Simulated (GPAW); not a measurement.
# STM contrast on 2H-CrSSe monolayer

What would a tunnelling microscope show on 2H-CrSSe monolayer?

Method: GPAW, PAW setups; layer in a repeated cell with vacuum, relaxation of atoms and in-plane cell, in the first sound run; inputs show where later runs differ, in GPAW 26.7.0.

## (1) The starting structure

The cell holds 3 atoms: 1 Se, 1 Cr and 1 S. Cell: a = 3.125 Å, b = 3.125 Å, c = 17.148 Å, α = 90.0°, β = 90.0°, γ = 120.0°. Vacuum lies along c.

## (2) Relaxation

The atoms are relaxed first, since the surface dipole, and with it the work function, follows the positions of the outer layers.

Input file run.py:

```python
import json
import numpy as np
from ase import Atoms
from ase.filters import FrechetCellFilter
from ase.optimize import BFGS
from gpaw import GPAW, PW

slab = Atoms(
    ['Se', 'Cr', 'S'],
    positions=[
        [-0.00000, 1.80422, 7.00000],
        [0.00000, 0.00000, 8.68838],
        [-0.00000, 1.80422, 10.14846]],
    cell=[[3.125, 0.0, 0.0], [-1.5625, 2.70633, 0.0], [0.0, 0.0, 17.1485]],
    pbc=[True, True, True])

slab.calc = GPAW(mode=PW(600), xc='PBE', kpts={'size': (12, 12, 1), 'gamma': True},
                 occupations={'name': 'fermi-dirac', 'width': 0.05}, nbands='160%',
                 convergence={'density': 1e-05}, maxiter=200,
                 symmetry={'tolerance': 1e-3}, txt='slab.txt')
result = {}
# The in-plane cell is free; stress needs a cell that repeats along all three vectors
path = []
opt = BFGS(FrechetCellFilter(slab, mask=[1, 1, 0, 0, 0, 1]), maxstep=0.2)
opt.attach(lambda: path.append((slab.get_potential_energy(), slab.positions.tolist(), slab.get_forces().tolist())))
result['relaxed'] = bool(opt.run(fmax=0.02, steps=45))
result['path'] = path
result['cell'] = slab.cell.tolist()
print('in-plane lattice', slab.cell.cellpar().round(4)[[0, 1, 5]])
energy = slab.get_potential_energy()
fermi = slab.calc.get_fermi_level()
v = slab.calc.get_electrostatic_potential().mean((0, 1)) - fermi
n = slab.calc.get_pseudo_density().mean((0, 1))
L = slab.cell[2, 2]
z = np.arange(len(v)) * L / len(v)
low, high = slab.positions[:, 2].min(), slab.positions[:, 2].max()
below, above = np.interp([low - 4.8, high + 4.8], z, v)
slopes = [np.interp(x, z, np.gradient(v, z)) for x in (low - 4.8, high + 4.8)]
eps = np.array([[slab.calc.get_eigenvalues(k, s) for k in range(len(slab.calc.get_ibz_k_points()))]
                for s in range(slab.calc.get_number_of_spins())]) - fermi
top, bottom = eps[eps < 0].max(), eps[eps > 0].min()
dipole = slab.get_dipole_moment()[2]
print(f'energy {energy:.4f} eV, Fermi level {fermi:.4f} eV, dipole {dipole:.5f} e A')
print(f'potential 4.8 A off the faces, from the Fermi level: lower {below:.4f} eV, upper {above:.4f} eV')
print(f'slope of the potential there: lower {slopes[0]:.5f}, upper {slopes[1]:.5f} eV/A')
print(f'nearest levels on the mesh: {top:.4f} and {bottom:.4f} eV')
print('magnetic moment', round(slab.get_magnetic_moment(), 3))
result.update(energy=energy, fermi=fermi, dipole=dipole, below=below, above=above, slopes=slopes, edges=[top, bottom],
              z=z.tolist(), v=v.tolist(), n=n.tolist(), positions=slab.positions.tolist(),
              forces=slab.get_forces(apply_constraint=False).tolist(), moments=slab.get_magnetic_moments().tolist())
json.dump(result, open('result.json', 'w'))
```

Run with:

```console
> OMP_NUM_THREADS=1 OPENBLAS_NUM_THREADS=1 python run.py
```

Log:

```text
Step          Energy          fmax
BFGS:    0      -18.620314        0.893424
BFGS:    1      -18.636455        0.684272
BFGS:    2      -18.657862        0.179821
BFGS:    3      -18.658823        0.085223
BFGS:    4      -18.659502        0.066526
BFGS:    5      -18.660012        0.070876
BFGS:    6      -18.660416        0.067818
BFGS:    7      -18.660657        0.030338
BFGS:    8      -18.660717        0.006545
in-plane lattice [  3.1287   3.1287 120.    ]
energy -18.6607 eV, Fermi level -0.5763 eV, dipole -0.05583 e A
potential 4.8 A off the faces, from the Fermi level: lower 4.9875 eV, upper 5.3011 eV
slope of the potential there: lower -0.06984, upper -0.06954 eV/A
nearest levels on the mesh: -0.4431 and 0.3869 eV
magnetic moment 0.0
```

Run time: 7 min. Hardware: 1 thread of Arm Neoverse N1, shared host; peak memory 0.29 GiB.

This run has no spin polarisation, although Cr can carry a moment.

Numbers from this step:

```yaml
dipole_along_the_normal: -0.05583 e·Å
levels_nearest_the_fermi_level_on_the_mesh: -0.4431, 0.3869 eV from the Fermi level
```

The electrostatic potential energy of an electron (without an applied field's), less the Fermi level, planar mean by z:

```tsv
z (Å)	electrostatic potential energy of an electron (without an applied field's), less the Fermi level, planar mean (eV)
0	5.14
1	5.08
2	5.01
3	4.94
4	4.86
5	4.67
6	2.14
7	-23.3
8	-5.27
9	-10.8
10	-18.6
11	2.34
12	5.36
13	5.43
14	5.36
15	5.29
16	5.22
17	5.16
```

The pseudo valence density, planar mean oscillates, so the rows of the table below give means over windows of 1 Å about each position, cut where the curve ends. Its maxima inside the range that stand out by 2 % of the span (Å: e/Å³): 6.6: 0.423, 7.5: 0.496, 8.7: 0.565, 9.8: 0.514, 10.3: 0.420. Its minima: 7.0: 0.235, 8.0: 0.395, 9.3: 0.451, 10.1: 0.397.

The pseudo valence density, planar mean by z; means over each step:

z (Å), pseudo valence density, planar mean (e/Å³) and a bar:
```
        3      0.000 
        4      0.000 
        5      0.010 #
        6      0.154 #########
        7      0.362 ######################
        8      0.442 ###########################
        9      0.499 ##############################
       10      0.455 ###########################
       11      0.190 ###########
       12      0.012 #
       13      0.001 
       14      0.000
```

The relaxation lowered the energy of the cell by 0.0404 eV (energies extrapolated to zero smearing; the optimiser's log prints free energies). The largest force left on a free atom is 0.0065 eV/Å.

## (3) The slab's potential

With the geometry fixed, the planar mean of the potential gives the vacuum level on each side.

This step: GPAW, PAW setups; slab in vacuum (GPAW 26.7.0).

The cell differs from the one that the last finished run ended in (c 17.148 → 17.048 Å).

Input file run.py:

```python
import json
import numpy as np
from ase import Atoms
from ase.dft.stm import STM
from gpaw import GPAW, PW

slab = Atoms(
    ['Se', 'Cr', 'S'],
    positions=[
        [0.00000, 1.80634, 7.00000],
        [-0.00000, -0.00000, 8.61605],
        [0.00000, 1.80634, 10.04822]],
    cell=[[3.12867, -0.0, 0.0], [-1.56434, 2.70951, 0.0], [0.0, 0.0, 17.0482]],
    pbc=[True, True, False])

slab.calc = GPAW(mode=PW(400), xc='PBE', kpts={'size': (12, 12, 1), 'gamma': True},
                 occupations={'name': 'fermi-dirac', 'width': 0.05}, nbands='160%',
                 convergence={'density': 1e-05}, maxiter=200,
                 poissonsolver={'dipolelayer': 'xy'},
                 symmetry={'tolerance': 1e-3}, txt='slab.txt')
result = {}
energy = slab.get_potential_energy()
fermi = slab.calc.get_fermi_level()
v = slab.calc.get_electrostatic_potential().mean((0, 1)) - fermi
n = slab.calc.get_pseudo_density().mean((0, 1))
L = slab.cell[2, 2]
z = np.arange(len(v)) * L / len(v)
low, high = slab.positions[:, 2].min(), slab.positions[:, 2].max()
below, above = np.interp([low - 4.8, high + 4.8], z, v)
slopes = [np.interp(x, z, np.gradient(v, z)) for x in (low - 4.8, high + 4.8)]
eps = np.array([[slab.calc.get_eigenvalues(k, s) for k in range(len(slab.calc.get_ibz_k_points()))]
                for s in range(slab.calc.get_number_of_spins())]) - fermi
top, bottom = eps[eps < 0].max(), eps[eps > 0].min()
dipole = slab.get_dipole_moment()[2]
print(f'energy {energy:.4f} eV, Fermi level {fermi:.4f} eV, dipole {dipole:.5f} e A')
print(f'potential 4.8 A off the faces, from the Fermi level: lower {below:.4f} eV, upper {above:.4f} eV')
print(f'slope of the potential there: lower {slopes[0]:.5f}, upper {slopes[1]:.5f} eV/A')
print(f'nearest levels on the mesh: {top:.4f} and {bottom:.4f} eV')
print('magnetic moment', round(slab.get_magnetic_moment(), 3))
result.update(energy=energy, fermi=fermi, dipole=dipole, below=below, above=above, slopes=slopes, edges=[top, bottom],
              z=z.tolist(), v=v.tolist(), n=n.tolist(), positions=slab.positions.tolist(),
              forces=slab.get_forces(apply_constraint=False).tolist(), moments=slab.get_magnetic_moments().tolist())

# Images need the states of the whole zone, up to time reversal
slab.calc = slab.calc.fixed_density(symmetry={'point_group': False}, txt='states.txt', nbands='250%',
                                    convergence={'bands': 'CBM+1.3'})
stm = STM(slab)
result['stm'] = []
for bias in [-1.0, 1.0]:
    height = high + 3.0
    current = stm.get_averaged_current(bias, height)
    x, y, h = stm.scan(bias, current)
    i, f = divmod(height / L * stm.ldos.shape[2], 1)
    I = abs((1 - f) * stm.ldos[:, :, int(i)] + f * stm.ldos[:, :, int(i) + 1])
    print(f'bias {bias} V: mean current at 3.0 A {current:.4e}, corrugation {np.ptp(h):.4f} A')
    result['stm'].append(dict(bias=bias, current=current, h=(h - high).tolist(), I=I.tolist()))
json.dump(result, open('result.json', 'w'))
```

Log:

```text
energy -18.6041 eV, Fermi level -0.5516 eV, dipole -0.03872 e A
potential 4.8 A off the faces, from the Fermi level: lower 4.7342 eV, upper 5.5636 eV
slope of the potential there: lower -0.00018, upper 0.00014 eV/A
nearest levels on the mesh: -0.4394 and 0.3849 eV
magnetic moment 0.0
bias -1.0 V: mean current at 3.0 A 4.1960e-05, corrugation 0.2695 A
bias 1.0 V: mean current at 3.0 A 1.7911e-05, corrugation 0.1403 A
```

It took 2.7 min on 1 thread; peak memory 0.31 GiB.

Numbers from this step:

- dipole along the normal: -0.03872 e·Å
- levels nearest the Fermi level on the mesh: -0.4394, 0.3849 eV from the Fermi level
- upper work function: 5.564 eV
- lower work function: 4.734 eV
- corrugation -1: 0.2695 Å
- corrugation 1: 0.1403 Å
- upper ionisation energy: 6.003 eV

The electrostatic potential energy of an electron (without an applied field's), less the Fermi level, planar mean by z:

z (Å), electrostatic potential energy of an electron (without an applied field's), less the Fermi level, planar mean (eV) and a bar from the least value:
```
      0.0        5.1 ##############################
      0.5        4.7 #############################
      1.0        4.7 #############################
      1.5        4.7 #############################
      2.0        4.7 #############################
      2.5        4.7 #############################
      3.0        4.7 #############################
      3.5        4.7 #############################
      4.0        4.7 #############################
      4.5        4.7 #############################
      5.0        4.6 #############################
      5.5        4.0 ############################
      6.0        1.6 ##########################
      6.5       -7.9 ################
      7.0      -23.5 
      7.5       -9.5 ##############
      8.0       -5.7 ##################
      8.5      -14.4 #########
      9.0       -9.7 ##############
      9.5       -7.0 #################
     10.0      -19.5 ####
     10.5       -6.3 ##################
     11.0        2.9 ###########################
     11.5        5.0 #############################
     12.0        5.4 ##############################
     12.5        5.5 ##############################
     13.0        5.6 ##############################
     13.5        5.6 ##############################
     14.0        5.6 ##############################
     14.5        5.6 ##############################
     15.0        5.6 ##############################
     15.5        5.6 ##############################
     16.0        5.6 ##############################
     16.5        5.6 ##############################
```

The pseudo valence density, planar mean oscillates, so the rows of the table below give means over windows of 1.07 Å about each position, cut where the curve ends. Its maxima inside the range that stand out by 2 % of the span (Å: e/Å³): 6.6: 0.424, 7.5: 0.497, 8.5: 0.556, 9.6: 0.515. Its minima: 7.0: 0.235, 8.1: 0.399, 9.2: 0.447.

Table of pseudo valence density, planar mean by z; means over each step:

```tsv
z (Å)	pseudo valence density, planar mean (e/Å³)
2.67	1.3e-5
3.74	2.9e-4
4.81	0.00688
5.88	0.140
6.95	0.366
8.02	0.450
9.09	0.496
10.16	0.420
11.23	0.102
12.30	0.00395
13.37	1.5e-4
14.44	6.5e-6
```

Tip height over the top atom over a1 and a2. Sample bias -1 V, constant current at the mean current 3.0 Å over the top atom.

Ten even steps from '_' (2.86 Å) to '@' (3.13 Å):
```
__..::--++**######**++--::..__
..::==++##%%%%%%%%##++==::..__
::--++##%%@@@@@@%%##++--::....
--++##%%@@@@@@@@%%##++--::::::
==**%%@@@@@@@@@@%%**==--::::--
++##%%@@@@@@@@%%##++==--::--==
**##%%@@@@@@%%##**==--------==
**##%%%%%%%%##**==--::::::--==
++**######**++==--::::::::--==
==++++++++====--::::::::::--==
----==----------::::::::------
::::::::::::::--::::::--::::::
........::::------------::::..
______..::--==========--::..__
____..::--==++****++==--::..__
```
Columns: a1 from 0 to 0.933; rows upwards: a2 from 0 to 0.933.

Local density of states summed over the bias window over a1 and a2. Sample bias -1 V, constant height 3.0 Å over the top atom.

Values in units of 1e-5 arbitrary, 15 rows by 15 columns:
```
3.2 3.3 3.6 3.9 4.3 4.6 4.8 4.9 4.8 4.6 4.3 3.9 3.6 3.3 3.2
3.3 3.6 4.0 4.4 4.8 5.1 5.3 5.3 5.1 4.8 4.4 4.0 3.6 3.3 3.2
3.6 3.9 4.4 4.9 5.3 5.6 5.7 5.6 5.3 4.9 4.4 3.9 3.6 3.4 3.4
3.9 4.3 4.8 5.3 5.7 5.9 5.9 5.7 5.3 4.8 4.3 3.9 3.6 3.5 3.6
4.1 4.6 5.1 5.6 5.9 6.0 5.9 5.6 5.1 4.6 4.1 3.8 3.7 3.7 3.8
4.4 4.8 5.3 5.7 5.9 5.9 5.7 5.3 4.8 4.4 4.0 3.8 3.7 3.8 4.0
4.5 4.9 5.3 5.6 5.7 5.6 5.3 4.9 4.5 4.1 3.9 3.7 3.7 3.9 4.1
4.5 4.8 5.1 5.3 5.3 5.1 4.8 4.5 4.2 3.9 3.7 3.7 3.7 3.9 4.2
4.4 4.6 4.8 4.9 4.8 4.6 4.4 4.1 3.9 3.7 3.6 3.6 3.7 3.9 4.1
4.1 4.3 4.4 4.4 4.3 4.1 4.0 3.9 3.7 3.6 3.6 3.6 3.7 3.9 4.0
3.9 3.9 4.0 3.9 3.9 3.8 3.8 3.7 3.7 3.6 3.6 3.7 3.7 3.8 3.8
3.6 3.6 3.6 3.6 3.6 3.7 3.7 3.7 3.7 3.7 3.7 3.7 3.7 3.7 3.6
3.3 3.3 3.3 3.4 3.5 3.7 3.8 3.9 3.9 3.9 3.9 3.8 3.7 3.5 3.4
3.2 3.2 3.2 3.4 3.6 3.8 4.0 4.1 4.2 4.1 4.0 3.8 3.6 3.4 3.2
3.1 3.2 3.3 3.6 3.9 4.1 4.4 4.5 4.5 4.4 4.1 3.9 3.6 3.3 3.2
```
Columns: a1 from 0 to 0.933; rows upwards: a2 from 0 to 0.933.

Tip height over the top atom over a1 and a2. Sample bias 1 V, constant current at the mean current 3.0 Å over the top atom.

Ten even steps from '0' (2.93 Å) to '9' (3.07 Å):
```
002356777653200
023568888653200
235789998753211
456899998654222
568999998654334
678999987654445
678999876654456
678888766544456
666766665444456
555555554454455
433344444444444
222223444444432
000123455554321
000124566654210
000245666654200
```
Columns: a1 from 0 to 0.933; rows upwards: a2 from 0 to 0.933.

Local density of states summed over the bias window over a1 and a2. Sample bias 1 V, constant height 3.0 Å over the top atom.

Ten even steps from '_' (1.50 × 1e-5 arbitrary) to '@' (2.09 × 1e-5 arbitrary):
```
____::--++****##****++--::____
__::--++**##%%%%##**++--::____
::--++**%%@@@@@@%%**++--::....
--++**%%@@@@@@@@%%**++--::::::
==**##@@@@@@@@@@##**==--------
++**%%@@@@@@@@%%**++====--====
**##%%@@@@@@%%##**++========++
****##%%%%##****++++======++++
++**********++++++========++++
==++++++++====================
------------================--
::::::::::----==========----::
______..::--====++++====--::..
______..::--==++++++==--::..__
______::--==++****++==--::____
```
Columns: a1 from 0 to 0.933; rows upwards: a2 from 0 to 0.933.

The layer is gapped, so the Fermi level lies somewhere inside the gap, set by smearing and numerics, and these work functions are no property of the material; the band edges below the vacuum level are. The potential is flat to 1.8e-4 eV/Å where it is read, so the vacuum is wide enough.

## (4) A changed run

One more run, with changed settings.

Edit run.py of step 3 so:

```diff
@@ -3,4 +3,4 @@
 from ase import Atoms
-from ase.dft.stm import STM
 from gpaw import GPAW, PW
+from gpaw.external import ConstantElectricField
 
@@ -13,3 +13,3 @@
     cell=[[3.12867, -0.0, 0.0], [-1.56434, 2.70951, 0.0], [0.0, 0.0, 17.0482]],
-    pbc=[True, True, False])
+    pbc=[True, True, True])
 
@@ -17,4 +17,4 @@
                  occupations={'name': 'fermi-dirac', 'width': 0.05}, nbands='160%',
-                 convergence={'density': 1e-05}, maxiter=200,
-                 poissonsolver={'dipolelayer': 'xy'},
+                 convergence={'density': 1e-05}, maxiter=50,
+                 external=ConstantElectricField(0.1, [0, 0, 1]),
                  symmetry={'tolerance': 1e-3}, txt='slab.txt')
@@ -42,16 +42,2 @@
               forces=slab.get_forces(apply_constraint=False).tolist(), moments=slab.get_magnetic_moments().tolist())
-
-# Images need the states of the whole zone, up to time reversal
-slab.calc = slab.calc.fixed_density(symmetry={'point_group': False}, txt='states.txt', nbands='250%',
-                                    convergence={'bands': 'CBM+1.3'})
-stm = STM(slab)
-result['stm'] = []
-for bias in [-1.0, 1.0]:
-    height = high + 3.0
-    current = stm.get_averaged_current(bias, height)
-    x, y, h = stm.scan(bias, current)
-    i, f = divmod(height / L * stm.ldos.shape[2], 1)
-    I = abs((1 - f) * stm.ldos[:, :, int(i)] + f * stm.ldos[:, :, int(i) + 1])
-    print(f'bias {bias} V: mean current at 3.0 A {current:.4e}, corrugation {np.ptp(h):.4f} A')
-    result['stm'].append(dict(bias=bias, current=current, h=(h - high).tolist(), I=I.tolist()))
 json.dump(result, open('result.json', 'w'))
```

Log:

```text
energy -18.6017 eV, Fermi level -0.5543 eV, dipole -0.02056 e A
potential 4.8 A off the faces, from the Fermi level: lower 5.0970 eV, upper 5.2103 eV
slope of the potential there: lower -0.02597, upper -0.02561 eV/A
nearest levels on the mesh: -0.4362 and 0.3833 eV
magnetic moment 0.0
```

Wall time 1.9 min (1 thread); peak memory 0.26 GiB.

The run finished. A setting was moved off its sound value on purpose, so it serves as a test and not as the result.

The fault put into the input: a field without a dipole layer in a repeating cell (field = 0.1, dipole = false and pbc_z = true).

The two runs compared:

```tsv
quantity	this run	sound run	difference
dipole along the normal (e·Å)	-0.020564	-0.038724	0.0182
```

The two runs differ clearly in the dipole along the normal: -0.0206 e·Å against -0.0387 e·Å.

## (5) Results

```yaml
work_function_upper_and_lower_face_fermi_level_placed_in_the_gap_by_the_smearing: 5.564 and 4.734 eV
ionisation_energy_from_the_upper_face_highest_filled_level_on_the_mesh: 6.00 eV
electron_affinity_from_the_upper_face_lowest_empty_kohn_sham_level_on_the_mesh: 5.18 eV
dipole_along_the_normal: -0.0387 e Å
corrugation_at_minus_1_v: 0.269 Å
corrugation_at_1_v: 0.140 Å
```

What this shows: The corrugation at constant current is largest at -1 V, where the tip height varies by 0.27 Å over the cell. Negative sample bias images filled states, positive bias empty ones. The two faces differ by 0.83 eV, the step that the slab's dipole makes (e p/(ε0 A) gives 0.83 eV), so the dipole layer is needed. The levels nearest the Fermi level on the mesh lie 0.824 eV apart, so the slab is gapped there: the smearing puts the Fermi level inside the gap, and from either face the ionisation energy is the work function plus 0.44 eV. Both are Kohn-Sham levels on the mesh, and semilocal gaps are too small, so the affinity tends to come out too large and the ionisation energy too small. The images are of Tersoff-Hamann type: an s-wave tip, no tip-sample forces, heights closer than in a microscope. The relaxation of atoms and cell ran in a fully periodic cell without the dipole layer, so the atoms of this polar layer felt a small spurious field. Biases count from a Fermi level whose place in the gap is arbitrary, so only their reach past the band edges has a meaning. The runs had no spin polarisation, so a magnetic state, which thin layers of d-metal atoms can have, wasn't tested. The layer's cell and atoms come from the relaxation; spin-orbit coupling and temperature are left out.

[Logs are printed without paths, hosts, clocks, repeated set-up lines and the standing remarks that a program may print on its own settings, such as how far it seeks lower states.]

[Hosts, paths, dates, database ids (printed as entryN), source tags and the programs' standing remarks are cut or masked in the printed files.]
